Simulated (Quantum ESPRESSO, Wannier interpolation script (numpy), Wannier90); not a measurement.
# Spin Hall response of 1T TaS2 monolayer, part 2 of 3

How well does 1T TaS2 monolayer turn a charge current into a spin current?

Quantum ESPRESSO and Wannier90; PBE, plane waves, spinors with spin–orbit coupling; Wannier interpolation.

So far. Step 3 (Relaxation): Over 8 geometries the lattice constant goes from 3.395 to 3.378 Å and the thickness between the outer atoms from 3.04 to 3.07 Å; the total force ends at 0.0037 eV/Å. Step 4 (Self-consistent run): The run, held to time reversal, converged; its Fermi energy lies at 0.57 eV on this program's zero.

### 8. Wannier90

Level of this step: PBE plane-wave DFT on spinors with spin-orbit coupling, PseudoDojo norm-conserving fully relativistic potentials; Wannier functions (Wannier90).

The subspace is chosen for smoothness across the zone with the frozen states kept; with no localisation steps the functions are the projections of the trial orbitals on that subspace.

w.win reads:

```
num_wann = 28
num_bands = 94
exclude_bands = 1-8
dis_win_max = 21.4
dis_froz_max = 3.57
dis_num_iter = 40
dis_conv_tol = 1e-7
dis_mix_ratio = 0.8
num_iter = 0
conv_tol = 1e-6
conv_window = 4
num_print_cycles = 50
guiding_centres = true
spinors = true
spn_formatted = true
write_u_matrices = true
begin projections
f=0.000000,0.000000,0.500000:s;d
f=0.333333,0.666667,0.594837:s;p
f=0.666667,0.333333,0.405163:s;p
end projections
begin unit_cell_cart
ang
 3.37838872 0.00000000 0.00000000
 -1.68919436 2.92577045 0.00000000
 0.00000000 0.00000000 16.17000000
end unit_cell_cart
begin atoms_frac
Ta 0.00000000 0.00000000 0.50000000
S 0.33333333 0.66666667 0.59483726
S 0.66666667 0.33333333 0.40516274
end atoms_frac
mp_grid = 5 5 1
begin kpoints
 0.0000000000 0.0000000000 0.0000000000
 0.0000000000 0.2000000000 0.0000000000
 0.0000000000 0.4000000000 0.0000000000
 ... (the rest of the uniform mesh)
end kpoints
```

The run is started by

```bash
OMP_NUM_THREADS=1 mpirun -n 4 wannier90.x w > wannier90.out
```

Log:

```text
[excerpt: banners, tables of k-points and intermediate centres left out]
                                    SYSTEM
                                    ------
                              Lattice Vectors (Ang)
                    a_1     3.378389   0.000000   0.000000
                    a_2    -1.689194   2.925770   0.000000
                    a_3     0.000000   0.000000  16.170000
                   Unit Cell Volume:     159.83058  (Ang^3)
                        Reciprocal-Space Vectors (Ang^-1)
                    b_1     1.859817   1.073766  -0.000000
                    b_2     0.000000   2.147532   0.000000
                    b_3     0.000000  -0.000000   0.388571
 *----------------------------------------------------------------------------*
 |   Site       Fractional Coordinate          Cartesian Coordinate (Ang)     |
 +----------------------------------------------------------------------------+
 | ta   1   0.00000   0.00000   0.50000   |    0.00000   0.00000   8.08500    |
 | s    1   0.33333   0.66667   0.59484   |   -0.00000   1.95051   9.61852    |
 | s    2   0.66667   0.33333   0.40516   |    1.68919   0.97526   6.55148    |
 *----------------------------------------------------------------------------*
                                ------------
[... cut ...]
  WF centre and spread   10  ( -0.000000,  0.000000,  8.085000 )     1.67839691
  WF centre and spread   11  (  0.000000, -0.000000,  8.085000 )     1.67839624
  WF centre and spread   12  ( -0.000000, -0.000000,  8.085000 )     1.67839624
  WF centre and spread   13  ( -0.000016,  1.950523,  9.603966 )     1.01066026
  WF centre and spread   14  ( -0.000016,  1.950523,  9.603966 )     1.01066026
  WF centre and spread   15  ( -0.000000,  1.950514,  9.647963 )     1.47756450
  WF centre and spread   16  ( -0.000000,  1.950514,  9.647963 )     1.47756451
  WF centre and spread   17  (  0.000015,  1.968324,  9.573227 )     1.43756946
  WF centre and spread   18  (  0.000015,  1.968324,  9.573227 )     1.43756946
  WF centre and spread   19  ( -0.000000,  1.932203,  9.573226 )     1.43758181
  WF centre and spread   20  ( -0.000000,  1.932203,  9.573226 )     1.43758182
  WF centre and spread   21  (  1.689210,  0.975248,  6.566034 )     1.01066028
  WF centre and spread   22  (  1.689210,  0.975248,  6.566034 )     1.01066028
  WF centre and spread   23  (  1.689195,  0.975257,  6.522037 )     1.47756452
  WF centre and spread   24  (  1.689195,  0.975257,  6.522037 )     1.47756452
  WF centre and spread   25  (  1.689179,  0.957447,  6.596773 )     1.43756949
  WF centre and spread   26  (  1.689179,  0.957447,  6.596773 )     1.43756949
  WF centre and spread   27  (  1.689195,  0.993567,  6.596774 )     1.43758184
  WF centre and spread   28  (  1.689195,  0.993567,  6.596774 )     1.43758183
  Sum of centres and spreads ( 13.513555, 23.406164,226.380000 )    42.47631243
         Spreads (Ang^2)       Omega I      =    33.011121313
        ================       Omega D      =     0.027601746
                               Omega OD     =     9.437589398
    Final Spread (Ang^2)       Omega Total  =    42.476312457
 Writing checkpoint file w.chk... done
 *---------------------------------------------------------------------------*
 |                               PLOTTING                                    |
 *---------------------------------------------------------------------------*
 *===========================================================================*
 *===========================================================================*
 All done: wannier90 exiting
```

Wannier90's subspace iteration was stopped at its cap, which is common practice; the check of the interpolation is the first test of the model.

Numbers from this step:

```yaml
gauge_invariant_spread: 33.01 Å²
diagonal_spread: 0.02760 Å²
off_diagonal_spread: 9.438 Å²
total_spread: 42.48 Å²
```

### 9. Check of the interpolation

Before any sum the model is held against the path.

w.win reads:

```
(the same file with)
geninterp = true
```

The run is started by

```bash
OMP_NUM_THREADS=1 postw90.x w > geninterp.out
```

Log:

```text
[excerpt: banners, tables of k-points and intermediate centres left out]
                                    SYSTEM
                                    ------
                              Lattice Vectors (Ang)
                    a_1     3.378389   0.000000   0.000000
                    a_2    -1.689194   2.925770   0.000000
                    a_3     0.000000   0.000000  16.170000
                   Unit Cell Volume:     159.83058  (Ang^3)
                        Reciprocal-Space Vectors (Ang^-1)
                    b_1     1.859817   1.073766  -0.000000
                    b_2     0.000000   2.147532   0.000000
                    b_3     0.000000  -0.000000   0.388571
 *----------------------------------------------------------------------------*
 |   Site       Fractional Coordinate          Cartesian Coordinate (Ang)     |
 +----------------------------------------------------------------------------+
 | ta   1   0.00000   0.00000   0.50000   |    0.00000   0.00000   8.08500    |
 | s    1   0.33333   0.66667   0.59484   |   -0.00000   1.95051   9.61852    |
 | s    2   0.66667   0.33333   0.40516   |    1.68919   0.97526   6.55148    |
 *----------------------------------------------------------------------------*
 *-------------------------------- POSTW90 -----------------------------------*
 |  Number of Wannier Functions               :                28             |
 |  Number of electrons per state             :                 1             |
 |  Scissor shift applied to conduction bands :             0.000             |
 |  Number of valence bands                   :       not defined             |
 |  Fermi energy (eV)                         :             0.000             |
 |  Output verbosity (1=low, 5=high)          :                 1             |
[... cut ...]
 *----------------------------------------------------------------------------*
 *----------------------------------------------------------------------------*
 *------------------------Generic Band Interpolation--------------------------*
 |  Compute Properties at given k-points      :                 T             |
 |  Calculate band gradients                  :                 F             |
 |  Write data into a single file             :                 T             |
 *----------------------------------------------------------------------------*
 *---------------------------------- K-MESH ----------------------------------*
 +----------------------------------------------------------------------------+
 |                    Distance to Nearest-Neighbour Shells                    |
 |                    ------------------------------------                    |
 |          Shell             Distance (Ang^-1)          Multiplicity         |
 |          -----             -----------------          ------------         |
 +----------------------------------------------------------------------------+
 | The b-vectors are chosen automatically                                     |
 | The following shells are used:                       1,  2                 |
 +----------------------------------------------------------------------------+
 |                        Shell   # Nearest-Neighbours                        |
 |                        -----   --------------------                        |
 |                          1               2                                 |
 |                          2               6                                 |
 +----------------------------------------------------------------------------+
 | Completeness relation is fully satisfied [Eq. (B1), PRB 56, 12847 (1997)]  |
 +----------------------------------------------------------------------------+
 |                  b_k Vectors (Ang^-1) and Weights (Ang^2)                  |
 |                  ----------------------------------------                  |
 |            No.         b_k(x)      b_k(y)      b_k(z)        w_b           |
 |            ---        --------------------------------     --------        |
 +----------------------------------------------------------------------------+
 |                           b_k Directions (Ang^-1)                          |
 |                           -----------------------                          |
 |            No.           x           y           z                         |
 |            ---        --------------------------------                     |
 +----------------------------------------------------------------------------+
 Reading restart information from file w.chk :
 written on   at 00:13:55 ... done
 *---------------------------------------------------------------------------*
 |                      Generic Band Interpolation routines                  |
 *---------------------------------------------------------------------------*
 |                                All done.                                  |
 *---------------------------------------------------------------------------*
 *===========================================================================*
 *===========================================================================*
 All done: postw90 exiting
```

Wannier model against the run's bands. Electronic bands along the path, in eV, zero at the Fermi level; # counts the bands kept:

| point | #11 | #12 | #13 | #14 | #15 | #16 | #17 | #18 |
| --- | --- | --- | --- | --- | --- | --- | --- | --- |
| Γ | -0.74 | -0.74 | 0.01 | 0.01 | 0.10 | 0.10 | 0.51 | 0.51 |
| halfway | -1.99 | -1.99 | -0.51 | -0.51 | 1.54 | 1.54 | 1.79 | 1.79 |
| M | -1.94 | -1.94 | -1.09 | -1.09 | 2.23 | 2.23 | 2.66 | 2.66 |
| halfway | -2.88 | -2.88 | 0.06 | 0.06 | 2.06 | 2.06 | 2.44 | 2.44 |
| K | -3.41 | -3.41 | 1.40 | 1.40 | 1.55 | 1.55 | 1.87 | 1.87 |
| halfway | -2.07 | -2.07 | 0.27 | 0.27 | 0.75 | 0.75 | 2.41 | 2.41 |
| Γ | -0.74 | -0.74 | 0.01 | 0.01 | 0.10 | 0.10 | 0.51 | 0.51 |

The same for DFT:

| point | #11 | #12 | #13 | #14 | #15 | #16 | #17 | #18 |
| --- | --- | --- | --- | --- | --- | --- | --- | --- |
| Γ | -0.74 | -0.74 | 0.01 | 0.01 | 0.10 | 0.10 | 0.51 | 0.51 |
| M | -1.99 | -1.99 | -1.08 | -1.08 | 2.35 | 2.35 | 3.00 | 3.00 |
| K | -3.40 | -3.40 | 1.29 | 1.29 | 1.48 | 1.48 | 1.78 | 1.78 |
| Γ | -0.74 | -0.74 | 0.01 | 0.01 | 0.10 | 0.10 | 0.51 | 0.51 |

Read from the output:

* miss along the path near the Fermi energy, r.m.s.: 0.0311 eV
* miss along the path near the Fermi energy, largest: 0.112 eV

### 10. Sums over the zone

Now the model is summed over the zone. Several meshes show the convergence; the finer ones use the symmetry of the state to skip equivalent points.

A script takes Wannier90's subspace and gauge as they are, with no iterations of its own, and reads the exact spin matrices. Pairs of states closer than 0.02 eV are damped in the spin and orbital sums (the key broadening serves the optics alone). Meshes are rounded to multiples of the Wannier mesh, and the results are averaged over the point group, which imposes its zeros and equalities. The cell holds 16.2 Å along the normal, vacuum included. Logs give S/cm of that cell; tables and results give the sheet's conductance, and components with a current or field along the normal have no meaning.

berry.in reads:

```
seed = w
model = wannier90
reduce_mesh = true
fermi_energy = 0.56616
temperature = 100
threads = 4
electrons = 17
meshes = 55 55 1  120 120 1  180 180 1
outer_window = -14.31 21.4
frozen_window = -14.31 3.57
broadening = 0.05
```

The run is started by

```bash
python berry.py berry.in
```

Log:

```text
Wannier interpolation of Berry-phase quantities

 bands 94, functions 28, k-points 25 (5 5 1), neighbours 8
 states in the outer window: 74 to 92; frozen: 22 to 22
 subspace: Omega_I = 33.0111 A^2 [...]; least singular value of the projections 2.69e-01; [...]; share on the trial orbitals 0.9685
 total spread 42.4763 A^2
   n      centre (A)                     spread (A^2)
   1    0.0000    0.0000    8.0850     2.6486
   2    0.0000    0.0000    8.0850     2.6486
   3    0.0000    0.0000    8.0850     1.9058
   4    0.0000    0.0000    8.0850     1.9058
   5    0.0000    0.0000    8.0850     1.3001
   6    0.0000    0.0000    8.0850     1.3001
[...]
sums are averaged over 24 operations of the point group (12 with time reversal)
 Fermi level of the model for 17 electrons at 100 K: 0.5527 eV (-13 meV from the typed one)
 model ready after 1 s

 anomalous Hall conductivity at the Fermi level (S/cm)
   mesh            T = 0: yz          zx          xy    |  T: yz          zx          xy       seconds   points summed
   55   55    1          0.0         0.0         0.0  |         0.0         0.0         0.0       1.1      3025
  120  120    1          0.0         0.0         0.0  |         0.0         0.0         0.0       0.6      1525
  180  180    1          0.0         0.0         0.0  |         0.0         0.0         0.0       1.2      3175
 mesh 55 55 1: spin Hall z:xy x:yz y:zx     -21.6      -9.7     -10.0; orbital      26.2      48.7      39.9; Nernst   0.000   0.000   0.000
 mesh 120 120 1: spin Hall z:xy x:yz y:zx     -21.6      -9.7     -10.0; orbital      26.1      48.7      40.2; Nernst   0.000   0.000   0.000
 mesh 180 180 1: spin Hall z:xy x:yz y:zx     -21.6      -9.7     -10.0; orbital      26.2      48.7      40.6; Nernst   0.000   0.000   0.000
 largest part removed by the averaging on the shifted mesh 55 55 1 (noise of model and mesh): ahc 0, shc 0, ohc 1

 at the Fermi level, T = 100 K: states below 17.001, density of states 1.506 /eV a cell
[...]
plasma energies xx yy zz (eV):    3.351    3.351    0.000
[...]
spin Hall conductivity ((hbar/e) S/cm); rows current, columns field
   x        -1.8        0.0        0.0
             0.0        1.8       -9.7
             0.0       10.0        0.0
   y         0.0        1.8        9.7
             1.8        0.0        0.0
           -10.0        0.0        0.0
   z         0.0      -21.6        0.0
            21.6        0.0        0.0
             0.0        0.0        0.0
 orbital (atom-centred) Hall conductivity ((hbar/e) S/cm); rows current, columns field
   x      -102.7        0.0        0.0
             0.0      102.7       48.7
             0.0      -40.6        0.0
   y         0.0      102.7      -48.7
           102.7        0.0        0.0
            40.6        0.0        0.0
   z         0.0       26.2        0.0
           -26.2        0.0        0.0
             0.0        0.0        0.0
[...]
done after 4 s
```

Run time: 4.3 s. Hardware: 4 threads; peak memory 0.19 GiB; 13 s of CPU time.

The model follows the run's bands within 1.5 eV of the Fermi energy to 31 meV r.m.s. and 112 meV at worst, inside the 50 and 400 meV that were set as limits.

On the meshes from coarse to fine the spin Hall component z:xy at 100 K reads -0.090, -0.090 and -0.090 (hbar/e) e²/h. The value is small.

[end of part 2 of 3]

[Logs and program files are shortened in this print: banners, set-up blocks, solver, clock and traceback lines can be left out without a mark of their own.]

[Logs are printed without paths, hosts, clocks, repeated set-up lines and the standing remarks that a program may print on its own settings, such as how far it seeks lower states.]

[Hosts, paths, dates, database ids (printed as entryN), source tags and the programs' standing remarks are cut or masked in the printed files.]

[Where a cell is said to come from a database of computed structures, the database is the Materials Project.]

[Lattice constants of own cells that a recipe calls measured were typed without a cited source.]

[This study's Quantum ESPRESSO runs used version 7.5.]
